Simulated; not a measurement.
# Simulated STM of Cu(111)-(√3×√3)R30°-C, hcp site

Wanted: filled- and empty-state images of Cu(111)-(√3×√3)R30°-C, hcp site.

Method: plane-wave DFT, PBE, built-in PAW, in the first sound run; inputs show where later runs differ.

### 1. The starting structure

The cell holds 13 atoms: 12 Cu and 1 C. Cell: a = 4.421 Å, b = 4.421 Å, c = 24.778 Å, α = 90.0°, β = 90.0°, γ = 60.0°. Vacuum lies along c.

### 2. Relaxation

The structure is relaxed first, because levels and dipoles at a surface follow the positions of the outer atoms.

input.yaml

```yaml
crystal:
  lattice:
    - [4.4213289857, 0.0, 0.0]
    - [2.2106644929, 3.8289832201, 0.0]
    - [0.0, 0.0, 24.7782981627]
  atoms:
    - { symbol: Cu, position: [0.0, 0.0, 0.3430421228] }
    - { symbol: Cu, position: [0.33333333, 0.33333333, 0.3430421228] }
    - { symbol: Cu, position: [0.66666667, 0.66666667, 0.3430421228] }
    - { symbol: Cu, position: [0.0, 0.66666667, 0.4271574425] }
    - { symbol: Cu, position: [0.33333333, 0.0, 0.4271574425] }
    - { symbol: Cu, position: [0.66666667, 0.33333333, 0.4271574425] }
    - { symbol: Cu, position: [0.0, 0.33333333, 0.5112727622] }
    - { symbol: Cu, position: [0.33333333, 0.66666667, 0.5112727622] }
    - { symbol: Cu, position: [0.66666667, 0.0, 0.5112727622] }
    - { symbol: Cu, position: [0.0, 0.0, 0.5953880819] }
    - { symbol: Cu, position: [0.33333333, 0.33333333, 0.5953880819] }
    - { symbol: Cu, position: [0.66666667, 0.66666667, 0.5953880819] }
    - { symbol: C, position: [0.6666666667, 1.0, 0.6569578772] }
kpoints:
  mp_grid: { grid: [7, 7, 1] }
hamiltonian:
  xc: pbe
scf:
  occupations: { method: fermi_dirac, width: 0.1 }
  convergence: { dr2_threshold: 1.0e-08 }
efield:
  axis: 3
  dipole_correction: true
  ramp_position: 0.97
  ramp_width: 0.06
relax:
  f_tol: 0.015
  max_steps: 90
  constraints: [{ sites: [0, 1, 2, 3, 4, 5] }]
output:
  write_potential: true
  write_density: true
  volumetric_format: npy
```

Started as:

```console
$ dft run input.yaml --threads 4 --pin off --max-ram 12288MiB --backend cpu --events-out ev --progress --plain --runs-dir out
```

Numbers of over 12 decimals in the logs are rounded to 6 here.

What it wrote:

```text
Engine: dft, aarch64-unknown-linux-gnu
Pseudopotentials: kind: paw
Pseudopotential: Cu, paw, valence charge 19, recommended cutoff 420 eV (normal), Cu.paw
Pseudopotential: C, paw, valence charge 4, recommended cutoff 420 eV (normal), C.paw
Functional definition: PBE
  parameter kappa = 0.804
  parameter beta = 0.066725
  exchange = pbe_x(kappa = kappa, mu = beta*pi^2/3)
  correlation = pbe_c(beta = beta)
Crystal: 13 atoms, lattice volume = 419.477 Å³
Basis set: ecut = 420 eV, 8261 PW (Γ), exchange–correlation on 60×60×360 points (8 copies of the dense FFT grid, shifted against one another)
Bands: 140, of which v1, the nominal top of the filled ones, is band 116 counted from 1 (115 counted from 0)
Symmetry: 6 space group operations
Space group: P31m (ITA 157), of the structure as read, at distance tolerance 7.5e-5 Å
k-points: 8 of 49 (time reversal used)
Non-local potential: Cu, projectors of the file, l = 0: 3, l = 1: 2, l = 2: 3, l = 3: 1
Non-local potential: C, projectors of the file, l = 0: 2, l = 1: 2, l = 2: 1
PAW form: soft (Blöchl's): semilocal exchange-correlation on the pseudo side does not see the compensation charge
PAW one-centre angular grid: Cu, 590 points (default); XC on 64 Gauss nodes
PAW one-centre angular grid: C, 110 points (default); XC on 64 Gauss nodes
Initial density: superposition of atomic densities (neutral atoms: chi_scale 0, normalization atom), corrected by the library's trained network
Initial wavefunctions: pseudopotential atomic-orbital guess
Functional: x = pbe(κ = 0.804, μ = 0.219515), c = pbe(β = 0.066725)
SCF iter   1: F=—  HF=-79746.258543 eV  |F-HF|=—  |Δ(HF+E_count)|=         —  Δρ=3.12e-3  dr2=3.43e-1  ethr=1.77e-3  p=-0.145 e·Å  D=-6.24e-2 V/Å  ΔV_dip=1.55 eV  dr2_dipole=1.68e-1  V_vac-E_F(+/−)=6.20/4.66 eV  ⟨swp⟩=8.0  Hψ=4785  notcnv=0  defer=82
efield: sawtooth ramp at fractional position 0.9700 (set: `efield.ramp_position`, or a place that a band, a saddle search or an elastic batch's reference lends), width 0.0600; the density the first Hamiltonian is built on has a dipole p = -0.145 e·Å; the dipole correction subtracts the counter field D = -6.24e-2 V/Å, which shifts the + side's vacuum level by +1.55 eV against the − side's; the planar-averaged density in the ramp window peaks in size at 5.8e-5 e/Å³
preconditioner: auto → LDOS  [metal: Δε(μ)=0.095 eV  Ē_g=8.385 eV  σ=0.100 eV  W_gap=0.23  n_scr=108 (ndim 8)  ℏωp=21.1 eV  f_vac=0.599  D(μ)=5.12/eV (n_scr^D=10)  β→1.0]
SCF iter   2: F=—  HF=-79746.280423 eV  |F-HF|=—  |Δ(HF+E_count)|=   2.19e-2  Δρ=3.88e-3  dr2=5.70e-2  ethr=1.48e-4  p=-0.126 e·Å  D=-5.45e-2 V/Å  ΔV_dip=1.35 eV  dr2_dipole=9.82e-3  V_vac-E_F(+/−)=6.22/4.86 eV  ⟨swp⟩=2.5  Hψ=1819  notcnv=0  defer=97
SCF iter   3: F=—  HF=-79746.275502 eV  |F-HF|=—  |Δ(HF+E_count)|=   4.92e-3  Δρ=2.49e-3  dr2=1.71e-2  ethr=2.46e-5  p=-0.132 e·Å  D=-5.71e-2 V/Å  ΔV_dip=1.41 eV  dr2_dipole=4.56e-4  V_vac-E_F(+/−)=6.23/4.82 eV  ⟨swp⟩=2.0  Hψ=1613  notcnv=0  defer=97
SCF iter   4: F=—  HF=-79746.272585 eV  |F-HF|=—  |Δ(HF+E_count)|=   2.92e-3  Δρ=6.17e-4  dr2=1.42e-3  ethr=7.39e-6  p=-0.133 e·Å  D=-5.75e-2 V/Å  ΔV_dip=1.42 eV  dr2_dipole=6.17e-5  V_vac-E_F(+/−)=6.23/4.81 eV  ⟨swp⟩=2.8  Hψ=1771  notcnv=0  defer=97
SCF iter   5: F=—  HF=-79746.272559 eV  |F-HF|=—  |Δ(HF+E_count)|=   2.60e-5  Δρ=3.18e-4  dr2=3.49e-4  ethr=6.10e-7  p=-0.133 e·Å  D=-5.75e-2 V/Å  ΔV_dip=1.42 eV  dr2_dipole=1.83e-5  V_vac-E_F(+/−)=6.24/4.82 eV  ⟨swp⟩=2.8  Hψ=1672  notcnv=0  defer=97
SCF iter   6: F=—  HF=-79746.272564 eV  |F-HF|=—  |Δ(HF+E_count)|=   4.37e-6  Δρ=1.37e-4  dr2=6.53e-5  ethr=1.50e-7  p=-0.134 e·Å  D=-5.77e-2 V/Å  ΔV_dip=1.43 eV  dr2_dipole=7.48e-9  V_vac-E_F(+/−)=6.25/4.82 eV  ⟨swp⟩=2.0  Hψ=1630  notcnv=0  defer=97
SCF iter   7: F=—  HF=-79746.272477 eV  |F-HF|=—  |Δ(HF+E_count)|=   8.69e-5  Δρ=7.11e-5  dr2=2.44e-5  ethr=2.81e-8  p=-0.134 e·Å  D=-5.78e-2 V/Å  ΔV_dip=1.43 eV  dr2_dipole=1.66e-6  V_vac-E_F(+/−)=6.26/4.82 eV  ⟨swp⟩=2.6  Hψ=1716  notcnv=0  defer=97
SCF iter   8: F=—  HF=-79746.272466 eV  |F-HF|=—  |Δ(HF+E_count)|=   1.13e-5  Δρ=4.17e-5  dr2=7.86e-6  ethr=1.05e-8  p=-0.134 e·Å  D=-5.79e-2 V/Å  ΔV_dip=1.43 eV  dr2_dipole=2.18e-8  V_vac-E_F(+/−)=6.26/4.82 eV  ⟨swp⟩=2.0  Hψ=1517  notcnv=0  defer=97
SCF iter   9: F=—  HF=-79746.272835 eV  |F-HF|=—  |Δ(HF+E_count)|=   3.69e-4  Δρ=1.17e-5  dr2=8.47e-7  ethr=3.39e-9  p=-0.134 e·Å  D=-5.80e-2 V/Å  ΔV_dip=1.44 eV  dr2_dipole=6.15e-10  V_vac-E_F(+/−)=6.26/4.82 eV  ⟨swp⟩=2.0  Hψ=1687  notcnv=0  defer=97
SCF iter  10: F=—  HF=-79746.272836 eV  |F-HF|=—  |Δ(HF+E_count)|=   4.10e-7  Δρ=5.46e-6  dr2=1.20e-7  ethr=3.65e-10  p=-0.135 e·Å  D=-5.80e-2 V/Å  ΔV_dip=1.44 eV  dr2_dipole=1.35e-9  V_vac-E_F(+/−)=6.26/4.82 eV  ⟨swp⟩=2.1  Hψ=1567  notcnv=0  defer=97
SCF iter  11: F=—  HF=-79746.272836 eV  |F-HF|=—  |Δ(HF+E_count)|=   3.68e-7  Δρ=4.53e-6  dr2=6.33e-8  ethr=5.18e-11  p=-0.135 e·Å  D=-5.80e-2 V/Å  ΔV_dip=1.44 eV  dr2_dipole=8.46e-10  V_vac-E_F(+/−)=6.26/4.82 eV  ⟨swp⟩=2.1  Hψ=1612  notcnv=0  defer=97
SCF iter  12: F=-79746.272836 eV  HF=-79746.272836 eV  |F-HF|=3.21e-8  |Δ(HF+E_count)|=   7.36e-8  Δρ=1.43e-6  dr2=8.94e-9  ethr=4.31e-12  p=-0.135 e·Å  D=-5.80e-2 V/Å  ΔV_dip=1.44 eV  dr2_dipole=6.11e-10  V_vac-E_F(+/−)=6.26/4.82 eV  ⟨swp⟩=8.4  Hψ=8138  notcnv=0
SCF 1 converged in 12 iterations: F = -79746.272836 eV  dr2 = 8.94e-9
  greatest PAW one-centre occupation: 1.000 electrons in one spin orbital (limit 2), on the Cu atom at site 2 (counted from 0), in its partial waves of l = 0
relax step   1: F+E_penalty+E_count = -79746.27283602 eV  Δ(F+E_penalty+E_count) = +0.000e0 eV  max|allowed force component| = 3.181e0 eV/Å  Δτ_max = 0.0000 Å  (12 SCF iters, accepted)
Initial density: handed on by an earlier stage of this run
Initial wavefunctions: those handed on with the density
iter 1 solved again at ethr=3.24e-4 eV; its pass at ethr=3.10e-3 eV (dr2=7.53e-1 eV) is discarded
SCF iter   1: F=—  HF=-79746.792924 eV  |F-HF|=—  |Δ(HF+E_count)|=         —  Δρ=8.38e-3  dr2=7.75e-1  ethr=3.24e-4  p=-0.135 e·Å  D=-5.80e-2 V/Å  ΔV_dip=1.44 eV  dr2_dipole=1.75e-1  V_vac-E_F(+/−)=6.32/4.88 eV  ⟨swp⟩=1.1  Hψ=3545  notcnv=0  defer=105
[...]
relax step   5: F+E_penalty+E_count = -79747.31884547 eV  Δ(F+E_penalty+E_count) = -1.042e-1 eV  max|allowed force component| = 8.742e-2 eV/Å  Δτ_max = 0.0744 Å  (12 SCF iters, accepted)
[...]
relax step   6: F+E_penalty+E_count = -79747.32944448 eV  Δ(F+E_penalty+E_count) = -1.060e-2 eV  max|allowed force component| = 5.996e-2 eV/Å  Δτ_max = 0.0716 Å  (10 SCF iters, accepted)
SCF iter   1: F=—  HF=-79747.336954 eV  |F-HF|=—  |Δ(HF+E_count)|=         —  Δρ=2.51e-3  dr2=1.99e-2  ethr=6.37e-5  p=-0.065 e·Å  D=-2.82e-2 V/Å  ΔV_dip=0.70 eV  dr2_dipole=3.64e-3  V_vac-E_F(+/−)=5.55/4.85 eV  ⟨swp⟩=3.9  Hψ=2313  notcnv=0  defer=107
efield: sawtooth ramp at fractional position 0.9700 (set: `efield.ramp_position`, or a place that a band, a saddle search or an elastic batch's reference lends), width 0.0600; the density the first Hamiltonian is built on has a dipole p = -0.065 e·Å; the dipole correction subtracts the counter field D = -2.82e-2 V/Å, which shifts the + side's vacuum level by +0.70 eV against the − side's; the planar-averaged density in the ramp window peaks in size at 3.1e-5 e/Å³
preconditioner: auto → LDOS  [insulator: Δε(μ)=0.352 eV  Ē_g=8.631 eV  σ=0.100 eV  W_gap=0.65  n_scr=108 (ndim 8)  ℏωp=21.1 eV  f_vac=0.609  D(μ)=2.71/eV (n_scr^D=8)  ε∞_Penn≈7.0  β→1.0]
SCF iter   2: F=—  HF=-79747.333757 eV  |F-HF|=—  |Δ(HF+E_count)|=   3.20e-3  Δρ=1.42e-3  dr2=1.17e-2  ethr=8.58e-6  p=-0.053 e·Å  D=-2.29e-2 V/Å  ΔV_dip=0.57 eV  dr2_dipole=8.15e-4  V_vac-E_F(+/−)=5.43/4.86 eV  ⟨swp⟩=3.0  Hψ=2346  notcnv=0  defer=107
SCF iter   3: F=—  HF=-79747.331255 eV  |F-HF|=—  |Δ(HF+E_count)|=   2.50e-3  Δρ=1.23e-3  dr2=3.97e-3  ethr=5.05e-6  p=-0.061 e·Å  D=-2.63e-2 V/Å  ΔV_dip=0.65 eV  dr2_dipole=1.50e-5  V_vac-E_F(+/−)=5.51/4.86 eV  ⟨swp⟩=2.5  Hψ=2017  notcnv=0  defer=107
SCF iter   4: F=—  HF=-79747.330387 eV  |F-HF|=—  |Δ(HF+E_count)|=   8.68e-4  Δρ=2.81e-4  dr2=2.41e-4  ethr=1.71e-6  p=-0.060 e·Å  D=-2.57e-2 V/Å  ΔV_dip=0.64 eV  dr2_dipole=8.48e-6  V_vac-E_F(+/−)=5.49/4.86 eV  ⟨swp⟩=2.6  Hψ=1915  notcnv=0  defer=107
SCF iter   5: F=—  HF=-79747.330342 eV  |F-HF|=—  |Δ(HF+E_count)|=   4.55e-5  Δρ=9.19e-5  dr2=2.65e-5  ethr=1.04e-7  p=-0.059 e·Å  D=-2.55e-2 V/Å  ΔV_dip=0.63 eV  dr2_dipole=1.11e-6  V_vac-E_F(+/−)=5.49/4.86 eV  ⟨swp⟩=2.9  Hψ=1875  notcnv=0  defer=107
SCF iter   6: F=—  HF=-79747.330377 eV  |F-HF|=—  |Δ(HF+E_count)|=   3.52e-5  Δρ=3.37e-5  dr2=2.94e-6  ethr=1.14e-8  p=-0.059 e·Å  D=-2.55e-2 V/Å  ΔV_dip=0.63 eV  dr2_dipole=2.77e-7  V_vac-E_F(+/−)=5.49/4.86 eV  ⟨swp⟩=2.2  Hψ=1877  notcnv=0  defer=107
SCF iter   7: F=—  HF=-79747.330690 eV  |F-HF|=—  |Δ(HF+E_count)|=   3.13e-4  Δρ=1.75e-5  dr2=1.01e-6  ethr=1.27e-9  p=-0.059 e·Å  D=-2.55e-2 V/Å  ΔV_dip=0.63 eV  dr2_dipole=1.61e-7  V_vac-E_F(+/−)=5.49/4.86 eV  ⟨swp⟩=2.1  Hψ=1725  notcnv=0  defer=107
SCF iter   8: F=—  HF=-79747.330690 eV  |F-HF|=—  |Δ(HF+E_count)|=   8.94e-7  Δρ=1.21e-5  dr2=4.14e-7  ethr=4.37e-10  p=-0.059 e·Å  D=-2.55e-2 V/Å  ΔV_dip=0.63 eV  dr2_dipole=1.32e-8  V_vac-E_F(+/−)=5.49/4.86 eV  ⟨swp⟩=2.0  Hψ=1516  notcnv=0  defer=107
SCF iter   9: F=—  HF=-79747.330691 eV  |F-HF|=—  |Δ(HF+E_count)|=   2.66e-7  Δρ=2.27e-6  dr2=1.60e-8  ethr=1.78e-10  p=-0.059 e·Å  D=-2.55e-2 V/Å  ΔV_dip=0.63 eV  dr2_dipole=3.19e-11  V_vac-E_F(+/−)=5.49/4.86 eV  ⟨swp⟩=2.0  Hψ=1508  notcnv=0  defer=107
SCF iter  10: F=-79747.330691 eV  HF=-79747.330691 eV  |F-HF|=2.59e-8  |Δ(HF+E_count)|=   5.43e-8  Δρ=7.86e-7  dr2=2.58e-9  ethr=4.31e-12  p=-0.059 e·Å  D=-2.55e-2 V/Å  ΔV_dip=0.63 eV  dr2_dipole=2.55e-10  V_vac-E_F(+/−)=5.49/4.86 eV  ⟨swp⟩=9.4  Hψ=7830  notcnv=0
SCF 7 converged in 10 iterations: F = -79747.330691 eV  dr2 = 2.58e-9
relax step   7: F+E_penalty+E_count = -79747.33069077 eV  Δ(F+E_penalty+E_count) = -1.246e-3 eV  max|allowed force component| = 1.075e-2 eV/Å  Δτ_max = 0.0333 Å  (10 SCF iters, accepted)
NSCF: frozen V_eff on 8 k-points
the band table was solved once a step of the walk had ended and its energy, with any forces and stress, was formed, with the checks that follow a solve (5702 applications of the Hamiltonian). They found nothing against the state; the energy, forces and stress were not computed again (output.eigenvalues in the input reference)
SCF converged after 10 iterations
Free energy (F): -79747.330691 eV
Harris-Foulkes:  -79747.330691 eV  (|F-HF|=2.59e-8)
Internal energy: -79747.231745 eV  (E = F + TS)
E sigma→0 (E₀):  -79747.281218 eV
Entropy (-TS):   -0.098946 eV (-7.611 meV/atom)
Fermi energy:    2.522846 eV
Dipole field:    D = -0.025492 V/Å  (p = -0.059096 e·Å, saw-weighted, corrected)
Work function:   Φ+ = 5.4895 eV   Φ− = 4.8578 eV
Levels:          The Fermi level and band energies are counted from a zero that moves with the ramp; work functions are not
--- Per-component energies (eV) ---
  E_band       = -7585.754547
  E_kinetic    = 3679.269777
  E_local      = -570199.920447  (includes V_loc(G=0)·N_el)
  E_nonlocal   = 4704.948292
  E_hartree    = 280549.087589
  E_xc         = -1117.892565
  E_vxc        = -1439.620202  (∫ρ·V_xc dr)
  E_paw        = -20051.284194  (= ΣΔE_a)
  E_vpaw       = -5424.668525  (= ΣTr[D̂ρ^β])
  E_aug_tail   = 0.003115  (compensation charges beyond the density's cutoff)
  E_efield     = 0.000753  (sawtooth field / dipole correction)
  E_vefield    = -3.954332  (∫n·V_field dr)
  E_ewald      = 222688.555935
  E_smearing   = -0.098946  (= −TS)
  E_closure    = -0.000000  (closes the sum)
  Σ components = -79747.330691   (vs F -79747.330691, Δ=0.00e0)
--- Forces (eV/Å), atoms counted from 1 ---
  atom   1  Cu    -0.02639923     0.00000000    -0.02109866
  atom   2  Cu     0.01319962    -0.02286241    -0.02109866
  atom   3  Cu     0.01319962     0.02286241    -0.02109866
  atom   4  Cu    -0.02992921     0.05183892     0.03425242
  atom   5  Cu     0.05985842    -0.00000000     0.03425242
  atom   6  Cu    -0.02992921    -0.05183892     0.03425242
  atom   7  Cu     0.00000000     0.00000000     0.00504070
  atom   8  Cu    -0.00000000    -0.00000000     0.00504070
  atom   9  Cu     0.00000000    -0.00000000    -0.01071285
  atom  10  Cu    -0.00934664     0.00000000    -0.01074556
  atom  11  Cu     0.00467332    -0.00809443    -0.01074556
  atom  12  Cu     0.00467332     0.00809443    -0.01074556
  atom  13  C      0.00000000     0.00000000    -0.00662652
  max |Σ_I F_I| component: 3.33e-5 eV/Å
--- Band table (eV; the first three rows and the last of 8) ---
  k-point 0: bands = [... 112 lower, 1.7987, 2.0437, 2.0437, 3.8723, 4.6400, 5.6869, 5.9695, 5.9695, ... 20 higher]
  k-point 1: bands = [... 112 lower, 1.6324, 2.0664, 2.2810, 3.8288, 4.0634, 4.5143, 4.7389, 5.0287, ... 20 higher]
  k-point 2: bands = [... 112 lower, 1.4569, 1.9587, 2.1990, 2.9300, 3.1430, 3.5658, 3.7092, 4.2211, ... 20 higher]
  k-point 7: bands = [... 112 lower, 1.0540, 1.1027, 1.1654, 1.6773, 1.9779, 2.4198, 3.3037, 3.7191, ... 20 higher]
--- Relaxed structure (7 steps of the walk, 7 accepted, 0 SCFs on fresh bases) ---
  F+E_penalty+E_count = -79747.33069077 eV   max|allowed force component| = 1.075e-2 eV/Å
  atoms:
    - { symbol: Cu, position: [-1.6666667277056908e-9, 0.0, 0.343042] }
    - { symbol: Cu, position: [0.333333, 0.333333, 0.343042] }
    - { symbol: Cu, position: [0.666667, 0.666667, 0.343042] }
    - { symbol: Cu, position: [0.0, 0.666667, 0.427157] }
    - { symbol: Cu, position: [0.333333, 0.0, 0.427157] }
    - { symbol: Cu, position: [0.666667, 0.333333, 0.427157] }
    - { symbol: Cu, position: [-2.7755575615628914e-17, 0.333333, 0.510832] }
    - { symbol: Cu, position: [0.333333, 0.666667, 0.510832] }
    - { symbol: Cu, position: [0.666667, 2.7188311494819494e-19, 0.513543] }
    - { symbol: Cu, position: [0.042486, -1.6877839621223688e-19, 0.599129] }
    - { symbol: Cu, position: [0.290847, 0.375819, 0.599129] }
    - { symbol: Cu, position: [0.666667, 0.624181, 0.599129] }
    - { symbol: C, position: [0.666667, 1.000000, 0.629174] }
```

The job ended after 2.2 min (4 threads of Arm Neoverse V1, shared host; peak memory 1.5 GiB).

Step by step:

```tsv
step	energy less that of the first step (eV)	largest force component (eV/Å)
1	0.0000	3.1812
2	-0.4619	2.6429
3	-0.8740	1.6099
4	-0.9418	1.0216
5	-1.0460	0.0874
6	-1.0566	0.0600
7	-1.0579	0.0107
```

Forces are held to the 6 operations that the run works with; a distortion that breaks them can't arise in this run.

The atoms that moved most (Å):

```tsv
atom	dx	dy	dz	length
C13	0.000	0.000	-0.688	0.688
Cu12	-0.094	-0.163	0.093	0.209
Cu11	-0.094	0.163	0.093	0.209
Cu10	0.188	0.000	0.093	0.209
Cu9	0.000	0.000	0.056	0.056
Cu7	0.000	0.000	-0.011	0.011
Cu8	0.000	0.000	-0.011	0.011
```

This step gave:

```yaml
energy_at_zero_smearing: -79747.2812 eV
work_function_upper_face: 5.489 eV
work_function_lower_face: 4.858 eV
dipole_along_the_normal: -0.05910 e·Å
step_between_the_vacuum_levels: 0.6317 eV
```

The relaxation took 7 steps and lowered the energy by 1.1 eV; the largest force on the free atoms ends at 0.011 eV/Å.

The work function of the upper face is 5.49 eV.

[end of part 1 of 3]

[Logs are printed without paths, hosts, clocks, repeated set-up lines and the standing remarks that a program may print on its own settings, such as how far it seeks lower states.]

[Hosts, paths, dates, database ids (printed as entryN), source tags and the programs' standing remarks are cut or masked in the printed files.]
